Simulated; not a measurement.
## Ionisation potential and electron affinity of WS2/WS2 (bilayer of trigonal-prismatic sheets, stacked parallel)

How far do hybrids and GW move each band edge of WS2/WS2 (bilayer of trigonal-prismatic sheets, stacked parallel) on an absolute scale?

Method: density functionals and G0W0, plane waves, PAW, Coulomb interaction cut off across the vacuum.

## Step 1: The structure

The cell holds 6 atoms: 2 W and 4 S. Its edges and angles: a = 3.157 Å, b = 3.157 Å, c = 42.900 Å, α = 90.0°, β = 90.0°, γ = 120.0°. Regions: layer 1 (WS2), 3 atoms (1 W and 2 S); layer 2 (WS2), 3 atoms (1 W and 2 S). Vacuum lies along c.

The structure was relaxed with PBE-D3(BJ). The runs that relaxed it are not among those shown. Spin-orbit coupling is left out unless a step names it. The Coulomb interaction is cut off across the vacuum.

## Step 2: PBE, 9×9×1 mesh

The cheap functional maps the bands first; the places of the edges decide which points the dearer methods must see.

This step: DFT, PBE, plane waves, PAW; PAW set soft_1.

File input.yaml:

```yaml
crystal:
  lattice:
    - [3.1569631836, 0.0, 0.0]
    - [-1.5784815918, 2.7340103158, 0.0]
    - [0.0, 0.0, 42.9]
  atoms:
    - { symbol: W, position: [0.3333333333, 0.6666666667, 0.4221039433] }
    - { symbol: S, position: [0.6666666667, 0.3333333333, 0.4588163664] }
    - { symbol: S, position: [0.6666666667, 0.3333333333, 0.385347574] }
    - { symbol: W, position: [0.3333333333, 0.6666666667, 0.5778960567] }
    - { symbol: S, position: [0.6666666667, 0.3333333333, 0.614652426] }
    - { symbol: S, position: [0.6666666667, 0.3333333333, 0.5411836336] }
  periodic: [true, true, false]
kpoints:
  mp_grid: { grid: [9, 9, 1] }
  band_path:
    path:
      - [0, 0, 0]
      - [0.5, 0, 0]
      - [0.3333333333333, 0.3333333333333, 0]
      - [0, 0, 0]
    npoints: 10
hamiltonian:
  xc: pbe
  pseudopotentials: { kind: paw, paw: { folder: soft_1 } }
scf:
  occupations: { method: fermi_dirac, width: 0.02 }
  n_extra_bands: 6
output:
  eigenvalues: true
  write_density: true
  write_potential: true
  elf: true
  volumetric_format: npy
```

Run with:

```bash
> dft run input.yaml --threads 3 --pin off --max-ram 92160MiB --backend cuda --events-out ev --progress --plain --runs-dir out --devices 1 --max-vram 13GiB
```

Numbers of over 12 decimals in the logs are rounded to 6 here.

The program printed:

```text
scf.n_extra_bands = 6 over 26 filled bands (N_el = 52.0): the run solves 32 bands
GPUs: using 1 of 1 available (devices: 1).
Engine: dft, x86_64-unknown-linux-gnu
Pseudopotentials: kind: paw
Pseudopotential: W, paw, valence charge 14, recommended cutoff 420 eV (normal), soft_1/W.paw
Pseudopotential: S, paw, valence charge 6, recommended cutoff 420 eV (normal), soft_1/S.paw
Functional definition: PBE
  parameter kappa = 0.804
  parameter beta = 0.066725
  exchange = pbe_x(kappa = kappa, mu = beta*pi^2/3)
  correlation = pbe_c(beta = beta)
device memory: the entry about to start is reckoned to put 3.1 GiB on a device that reports 56.5 GiB free (of which the cap on the GPU budget leaves the run 13.0 GiB)
GPU FFT provider: cuFFT
GPU libraries: cuBLAS 13.8.2, cuFFT 12.4.0, cuSOLVER 12.3.4
Crystal: 6 atoms, lattice volume = 370.277 Å³
Basis set: ecut = 420 eV, 7163 PW (Γ)
Bands: 32, of which v1, the nominal top of the filled ones, is band 26 counted from 1 (25 counted from 0)
Symmetry: 12 space group operations
Space group: P-6m2 (ITA 187), of the structure as read, at distance tolerance 7.2e-5 Å
k-points: 12 of 81 (time reversal used)
Non-local potential: W, projectors of the file, l = 0: 3, l = 1: 2, l = 2: 2, l = 3: 1
Non-local potential: S, projectors of the file, l = 0: 2, l = 1: 2, l = 2: 1
PAW form: soft (Blöchl's): semilocal exchange-correlation on the pseudo side does not see the compensation charge
PAW one-centre angular grid: W, 590 points (default); XC on 64 Gauss nodes
PAW one-centre angular grid: S, 110 points (default); XC on 64 Gauss nodes
Initial density: superposition of atomic densities (neutral atoms: chi_scale 0, normalization atom)
Initial wavefunctions: pseudopotential atomic-orbital guess
GPU buffer pool allocated for 165888 grid points (all kernels)
GPU transforms: local potential and band sums: pruned to the plane-wave sphere, on 24×24×288
Functional: x = pbe(κ = 0.804, μ = 0.219515), c = pbe(β = 0.066725)
SCF iter   1: F=—  HF=-24385.837468 eV  |F-HF|=—  |Δ(HF+E_count)|=         —  Δρ=2.53e-2  dr2=2.71e0  ethr=3.10e-3  ⟨swp⟩=16.2  Hψ=3313  notcnv=0
preconditioner: auto → Resta (q_TF=auto, 1.967 Å⁻¹)  ε∞=2.8  [insulator: Δε(μ)=1.656 eV  Ē_g=8.729 eV  σ=0.020 eV  W_gap=1.00  n_scr=26 (ndim 8)  ℏωp=11.6 eV  f_vac=0.681  D(μ)=0.00/eV (n_scr^D=0)  ε∞_Penn≈2.8  vacuum switching on, ρ_ref=5.5e-3 e/Å³]
SCF iter   2: F=—  HF=-24385.114484 eV  |F-HF|=—  |Δ(HF+E_count)|=   7.23e-1  Δρ=1.06e-2  dr2=6.27e-1  ethr=3.10e-3  ⟨swp⟩=3.9  Hψ=1047  notcnv=0
SCF iter   3: F=—  HF=-24385.038970 eV  |F-HF|=—  |Δ(HF+E_count)|=   7.55e-2  Δρ=6.47e-3  dr2=2.38e-1  ethr=1.21e-3  ⟨swp⟩=4.2  Hψ=897  notcnv=0
SCF iter   4: F=—  HF=-24385.006687 eV  |F-HF|=—  |Δ(HF+E_count)|=   3.23e-2  Δρ=2.03e-3  dr2=1.10e-2  ethr=4.57e-4  ⟨swp⟩=3.8  Hψ=898  notcnv=0
SCF iter   5: F=—  HF=-24385.006152 eV  |F-HF|=—  |Δ(HF+E_count)|=   5.35e-4  Δρ=2.67e-4  dr2=7.38e-4  ethr=2.12e-5  ⟨swp⟩=3.7  Hψ=1032  notcnv=0
SCF iter   6: F=—  HF=-24385.006364 eV  |F-HF|=—  |Δ(HF+E_count)|=   2.13e-4  Δρ=1.84e-4  dr2=1.19e-3  ethr=1.42e-6  ⟨swp⟩=3.8  Hψ=929  notcnv=0
SCF iter   7: F=—  HF=-24385.006353 eV  |F-HF|=—  |Δ(HF+E_count)|=   1.10e-5  Δρ=6.35e-5  dr2=8.13e-5  ethr=1.42e-6  ⟨swp⟩=2.7  Hψ=533  notcnv=0
SCF iter   8: F=—  HF=-24385.006515 eV  |F-HF|=—  |Δ(HF+E_count)|=   1.61e-4  Δρ=2.16e-5  dr2=7.31e-6  ethr=1.56e-7  ⟨swp⟩=3.0  Hψ=703  notcnv=0
SCF iter   9: F=—  HF=-24385.006515 eV  |F-HF|=—  |Δ(HF+E_count)|=   5.39e-8  Δρ=3.32e-6  dr2=2.08e-7  ethr=1.41e-8  ⟨swp⟩=3.3  Hψ=797  notcnv=0
SCF iter  10: F=-24385.006515 eV  HF=-24385.006515 eV  |F-HF|=3.15e-8  |Δ(HF+E_count)|=   3.38e-8  Δρ=1.86e-6  dr2=3.85e-8  ethr=1.92e-10  ⟨swp⟩=8.3  Hψ=1602  notcnv=0
SCF 1 converged in 10 iterations: F = -24385.006515 eV  dr2 = 3.85e-8
[...]
device memory: the entry about to start is reckoned to put 3.9 GiB on a device that reports 54.3 GiB free (of which the cap on the GPU budget leaves the run 13.0 GiB)
NSCF: frozen V_eff on 31 k-points
WARN: The output density's exchange-correlation potential varies sharply where the density is thin. Do not read a vacuum level from v_tot or v_xc, or from such a field of the output density. On a cell that repeats whose density bears no net charge and no dipole along the vacuum's axis use v_es (v_loc + v_h of the components); under efield.dipole_correction with no amplitude use v_es + v_field, which holds any externa [...]
SCF converged after 10 iterations
Free energy (F): -24385.006515 eV
Harris-Foulkes:  -24385.006515 eV  (|F-HF|=3.15e-8)
Internal energy: -24385.006515 eV  (E = F + TS)
E sigma→0 (E₀):  -24385.006515 eV
Fermi energy:    -4.659810 eV
--- Per-component energies (eV) ---
  E_band       = -1244.477881
  E_kinetic    = 1269.022534
  E_local      = -191953.612178  (includes V_loc(G=0)·N_el)
  E_nonlocal   = 87.671323
  E_hartree    = 95255.040893
  E_xc         = -892.058788
  E_vxc        = -795.049602  (∫ρ·V_xc dr)
  E_paw        = -19589.418502  (= ΣΔE_a)
  E_vpaw       = -362.542512  (= ΣTr[D̂ρ^β])
  E_aug_tail   = 0.000309  (compensation charges beyond the density's cutoff)
  E_ewald      = 91438.347894
  E_smearing   = -0.000000  (= −TS)
  E_closure    = 0.000000  (closes the sum)
  Σ components = -24385.006515   (vs F -24385.006515, Δ=0.00e0)
--- Band table (eV; the first three rows and the last of 12) ---
  k-point 0: bands = [... 22 lower, -7.2480, -7.2480, -6.0068, -5.5057, -2.7620, -2.7620, -2.7286, -2.7286, ... 2 higher]
  k-point 1: bands = [... 22 lower, -7.2125, -6.9043, -6.0659, -5.6764, -3.1579, -2.9810, -2.9019, -2.8111, ... 2 higher]
  k-point 2: bands = [... 22 lower, -7.4975, -7.0852, -6.4902, -6.3140, -3.6047, -3.2332, -3.0875, -3.0420, ... 2 higher]
  k-point 11: bands = [... 22 lower, -8.3089, -7.9233, -5.7115, -5.6653, -3.7570, -3.7564, -2.5707, -2.2478, ... 2 higher]
```

Wall time 18 s (1 × NVIDIA H100 80GB HBM3 (shared by 6 runs) with 3 threads of AMD EPYC 7R13 (Zen 3), shared host); peak memory 0.99 GiB.

The column dr2 measures how far the density is from self-consistency, as an energy; F and HF (Harris–Foulkes) agree once it is small.

Numbers from this step:

| Property | Result |
| --- | --- |
| filled bands | 26 |
| gap | 1.661 eV |
| valence top at | Γ |
| conduction bottom at | k = (0.167, 0.167, 0.000) |
| least direct gap | 1.908 eV |
| cell height | 42.9 Å |
| thickness between outer atoms | 9.837 Å |
| ionisation potential (top face) | 5.506 eV |
| electron affinity (top face) | 3.844 eV |

The gap is indirect, with the least direct gap 0.25 eV higher.

The planar mean of the electrostatic potential energy oscillates, so the rows of the table below give means over windows of 1 Å about each position, cut where the curve ends. Its maxima inside the range that stand out by 2 % of the span (Å: eV): -4.3: -12.6, -2.4: -12.5, 0.0: -0.469, 2.4: -12.5, 4.3: -12.6. Its minima: -4.8: -14.5, -3.3: -20.6, -1.9: -14.5, 1.9: -14.5, 3.3: -20.6, 4.8: -14.5.

The planar mean of the electrostatic potential energy by height above the sheet's middle; means over each step:

height above the sheet's middle (Å), planar mean of the electrostatic potential energy (eV) and a bar from the least value:
```
       -9        0.0 ##############################
       -8        0.0 ##############################
       -7       -0.1 ##############################
       -6       -2.6 ##########################
       -5      -13.1 ########
       -4      -15.5 ####
       -3      -17.8 
       -2      -13.7 #######
       -1       -5.8 ####################
        0       -0.7 #############################
        1       -5.8 ####################
        2      -13.7 #######
        3      -17.8 
        4      -15.5 ####
        5      -13.1 ########
        6       -2.6 ##########################
        7       -0.1 ##############################
        8        0.0 ##############################
        9        0.0 ##############################
```

## Step 3: HSE06, 9×9×1 mesh

HSE06 mixes in a quarter of exact exchange at short range. Exchange couples all pairs of k points, which makes a full band path dear, so levels are read on the mesh and at chosen points.

This step: DFT, HSE06, plane waves, PAW; PAW set soft_1.

input.yaml, as its differences from that of step 2:

```diff
@@ -17,12 +17,12 @@
     path:
-      - [0, 0, 0]
-      - [0.5, 0, 0]
-      - [0.3333333333333, 0.3333333333333, 0]
-      - [0, 0, 0]
-    npoints: 10
+      - [0.0, 0.0, 0.0]
+      - [0.5, 0.0, 0.0]
+      - [0.3333333333, 0.3333333333, 0.0]
+      - [0.1666666667, 0.1666666667, 0.0]
+    npoints: 1
 hamiltonian:
-  xc: pbe
+  xc: hse06
   pseudopotentials: { kind: paw, paw: { folder: soft_1 } }
 scf:
-  occupations: { method: fermi_dirac, width: 0.02 }
+  occupations: { method: fixed }
   n_extra_bands: 6
@@ -30,5 +30 @@
   eigenvalues: true
-  write_density: true
-  write_potential: true
-  elf: true
-  volumetric_format: npy
```

The program printed:

```text
[...]
GPUs: using 1 of 1 available (devices: 1).
[...]
davidson cushion auto → on  (no smearing: the cushion is to keep the highest requested band from converging to the state above it; pin scf.eigensolver.cushion to override)
[...]
GPU FFT provider: cuFFT
GPU libraries: cuBLAS 13.8.2, cuFFT 12.4.0, cuSOLVER 12.3.4
Crystal: 6 atoms, lattice volume = 370.277 Å³
Basis set: ecut = 420 eV, 7163 PW (Γ)
Bands: 32, of which v1, the nominal top of the filled ones, is band 26 counted from 1 (25 counted from 0)
[... 1 set-up line left out ...]
[...]
k-points: 12 of 81 (time reversal used)
[...]
GPU buffer pool allocated for 165888 grid points (all kernels)
[...]
iter 1 solved again at ethr=5.38e-3 eV; its pass at ethr=1.00e-1 eV (dr2=2.80e0 eV) is discarded
[...]
NSCF: frozen V_eff on 4 k-points
hybrid SCF converged: 2 outer / 9 inner (+7 warm-up), last move |dexx| = 1.69e-6 eV, tail = 1.44e-7 eV
Stability not checked: this state was not tested for a lower state beside it, because the functional holds exact exchange (a hybrid, or Hartree-Fock), whose exchange loop this test does not read (fock_operator; see scf.lower_state_search)
Free energy (F): -24388.954297 eV
Frozen-core exchange: fock
[...]
Internal energy: -24388.954297 eV  (E = F + TS)
E sigma→0 (E₀):  -24388.954297 eV
Fermi energy:    -5.926229 eV
[...]
--- Band table (eV; the first three rows and the last of 12) ---
  k-point 0: bands = [... 22 lower, -7.8746, -7.8746, -6.4605, -5.9262, -2.4368, -2.4368, -2.4015, -2.4015, ... 2 higher]
  k-point 1: bands = [... 22 lower, -7.8905, -7.5792, -6.5431, -6.1265, -2.9110, -2.7117, -2.5801, -2.5407, ... 2 higher]
  k-point 2: bands = [... 22 lower, -8.2450, -7.8029, -7.0307, -6.8374, -3.4035, -3.0017, -2.8471, -2.7989, ... 2 higher]
  k-point 11: bands = [... 22 lower, -9.1735, -8.7473, -6.1171, -6.0689, -3.6638, -3.6633, -2.2131, -1.8515, ... 2 higher]
  the weakly bound empty levels are not read free of the cell's end (exact_exchange)
```

It took 43 s on 1 × NVIDIA H100 80GB HBM3 (shared by 6 runs) with 3 threads; peak memory 1.9 GiB.

Numbers from this step:

```yaml
gap: 2.254 eV
valence_top_at: Γ
conduction_bottom_at: k = (0.167, 0.167, 0.000)
least_direct_gap: 2.405 eV
cell_height: 42.9 Å
thickness_between_outer_atoms: 9.837 Å
ionisation_potential_top_face: 5.926 eV
electron_affinity_top_face: 3.673 eV
exact_exchange_fraction: 0.25
```

The gap stands +0.59 eV against PBE.

## Step 4: G0W0@PBE, 271 bands, 9×9×1 mesh

G0W0 replaces the xc potential by the self-energy, built once from these orbitals. Only a window of levels is corrected, while the sums run over the empty bands that the input names. This step takes PAW set soft_1 files.

This step: G0W0 on PBE, plane waves, PAW; PAW set soft_1.

input.yaml, as its differences from that of step 3:

```diff
@@ -15,11 +15,4 @@
   mp_grid: { grid: [9, 9, 1] }
-  band_path:
-    path:
-      - [0.0, 0.0, 0.0]
-      - [0.5, 0.0, 0.0]
-      - [0.3333333333, 0.3333333333, 0.0]
-      - [0.1666666667, 0.1666666667, 0.0]
-    npoints: 1
 hamiltonian:
-  xc: hse06
+  xc: pbe
   pseudopotentials: { kind: paw, paw: { folder: soft_1 } }
@@ -27,4 +20,7 @@
   occupations: { method: fixed }
-  n_extra_bands: 6
-output:
-  eigenvalues: true
+gw:
+  n_empty_bands: 245
+  ecut_chi: 44
+  qp_bands: [v2, c2]
+  qp_kpoints: band_edges
+  screening: { model: contour_deformation }
```

The program printed:

```text
GPUs: using 1 of 1 available (devices: 1).
[...]
GPU FFT provider: cuFFT
GPU libraries: cuBLAS 13.8.2, cuFFT 12.4.0, cuSOLVER 12.3.4
Crystal: 6 atoms, lattice volume = 370.277 Å³
Basis set: ecut = 420 eV, 7163 PW (Γ)
Bands: 32, of which v1, the nominal top of the filled ones, is band 26 counted from 1 (25 counted from 0)
[... 1 set-up line left out ...]
[...]
k-points: 12 of 81 (time reversal used)
[...]
1    28     -2.9810   -13.4199    -3.5124   -17.7856  0.7486    -2.1083    -2.1277  root
[...]
11    25     -5.7115   -18.7404     0.8195   -18.0543  0.7553    -5.5783    -5.5780  root
    11    26     -5.6653   -18.8836     0.8118   -18.2219  0.7553    -5.5155    -5.5152  root
    11    27     -3.7571   -15.8357    -3.2054   -19.9130  0.7564    -2.8698    -2.8852  root
    11    28     -3.7565   -15.8439    -3.2021   -19.9179  0.7564    -2.8692    -2.8846  root
[key lines of the parts left out:]
SCF converged after 10 iterations
Free energy (F): -24385.006515 eV
Fermi energy:    -5.505667 eV
```

Wall time 44 s (1 × NVIDIA H100 80GB HBM3 (shared by 6 runs) with 3 threads); peak memory 1.6 GiB.

Numbers from this step:

```yaml
bands_summed: 271
plane_waves_in_the_screening_matrix: 257
g0w0_gap_on_the_mesh: 2.355 eV
k_of_the_valence_top: 0, 0, 0
k_of_the_conduction_bottom: 0.1111, 0.2222, 0
starting_gap_on_the_mesh: 1.747 eV
least_direct_g0w0_gap_on_the_computed_points: 2.630 eV
```

The gap on the mesh goes from 1.75 eV to 2.35 eV, a correction of +0.61 eV. Between the two edge states, bare exchange in place of the xc potential would open the gap by 5.00 eV, and correlation takes back 4.39 eV. The start differs from the 1.66 eV found before because this mesh misses an edge.

## Step 5: G0W0@PBE, 627 bands, 9×9×1 mesh

Bands and screening cutoff are moved together, since each hides the error of the other.

input.yaml, as its differences from that of step 4:

```diff
@@ -20,5 +20,6 @@
   occupations: { method: fixed }
+  convergence: { dr2_threshold: 1.0e-10 }
 gw:
-  n_empty_bands: 245
-  ecut_chi: 44
+  n_empty_bands: 601
+  ecut_chi: 80.0
   qp_bands: [v2, c2]
```

The program printed:

```text
GPUs: using 1 of 1 available (devices: 1).
[...]
GPU FFT provider: cuFFT
GPU libraries: cuBLAS 13.8.2, cuFFT 12.4.0, cuSOLVER 12.3.4
Crystal: 6 atoms, lattice volume = 370.277 Å³
Basis set: ecut = 420 eV, 7163 PW (Γ)
Bands: 32, of which v1, the nominal top of the filled ones, is band 26 counted from 1 (25 counted from 0)
[... 1 set-up line left out ...]
[...]
k-points: 12 of 81 (time reversal used)
[...]
1    28     -2.9809   -13.4199    -3.8134   -17.7856  0.7416    -2.4213    -2.4286  root
[...]
11    25     -5.7113   -18.7404     0.5199   -18.0542  0.7491    -5.8779    -5.8775  root
    11    26     -5.6652   -18.8836     0.5076   -18.2219  0.7490    -5.8196    -5.8192  root
    11    27     -3.7569   -15.8357    -3.5368   -19.9131  0.7491    -3.2111    -3.2164  root
    11    28     -3.7563   -15.8439    -3.5334   -19.9179  0.7491    -3.2105    -3.2158  root
[key lines of the parts left out:]
SCF converged after 14 iterations
Free energy (F): -24385.006515 eV
Fermi energy:    -5.505543 eV
```

Wall time 3.8 min (1 × NVIDIA H100 80GB HBM3 (shared by 6 runs) with 3 threads); peak memory 3 GiB; 6 min of CPU time.

Numbers from this step:

```
bands summed                                 : 627
plane waves in the screening matrix          : 579
G0W0 gap on the mesh                         : 2.391 eV
k of the valence top                         : 0, 0, 0
k of the conduction bottom                   : 0.1111, 0.2222, 0
starting gap on the mesh                     : 1.747 eV
least direct G0W0 gap on the computed points : 2.603 eV
```

Against the run with 9×9×1 mesh, 245 empty bands, screening to 44 eV, PAW set soft_1 files, the gap moves by +0.04 eV.

## Step 6: Edges on one scale

Energies in eV below the vacuum level of the top face. Times are wall times on 1 × NVIDIA H100 80GB HBM3 (shared by 6 runs) with 3 threads of AMD EPYC 7R13 (Zen 3), shared host, good to a factor of about two.

```csv
level,mesh,ionisation potential,electron affinity,difference,time
PBE,9×9×1,5.51,3.84,1.66,18 s
HSE06,9×9×1,5.93,3.67,2.25,43 s
"G0W0@PBE, 271 bands",9×9×1,5.38,3.03,2.35,44 s
"G0W0@PBE, 627 bands",9×9×1,5.69,3.30,2.39,3.8 min
```

## Step 7: Outcome

| Item | Value |
| --- | --- |
| PBE | IP 5.51 eV, EA 3.84 eV |
| HSE06 | IP 5.93 eV, EA 3.67 eV |
| G0W0@PBE, 627 bands (short of the band limit) | IP 5.69 eV, EA 3.30 eV |
| estimated G0W0 limit | IP 5.92 eV, EA 3.50 eV |
| known limits | not at the basis limit; coarse mesh for a sheet; no spin-orbit coupling |

**Reading.** From 271 to 627 bands the ionisation potential grows by +0.31 eV while the gap changes by +0.04 eV. A line in one over the bands estimates limits of 5.92 eV and 3.50 eV. The 9×9×1 mesh misses a band edge: over a band path and the mesh of a run apart the PBE gap is 1.66 eV, so the G0W0 gap over the zone may lie about 0.09 eV below its value on the mesh. Absolute G0W0 levels, the valence edge above all, usually converge more slowly with bands than the gap, and all values hold for this one mesh. The mesh in the plane is coarse for a sheet; gap and any exciton binding can still move on denser ones. The many-body steps are scalar-relativistic: spin-orbit coupling is not in them.

[Paths, hosts, dates, memory and timing lines, banners, echoed tables and standing remarks are left out of the program output.]

[Logs are printed without paths, hosts, clocks, repeated set-up lines and the standing remarks that a program may print on its own settings, such as how far it seeks lower states.]

[Runs of the session that timed out or met a known fault of the program may be left out.]

[Cells called generated may have been cut or substituted from an entry of the Crystallography Open Database or the Materials Project.]

[Hosts, paths, dates, database ids (printed as entryN), source tags and the programs' standing remarks are cut or masked in the printed files.]
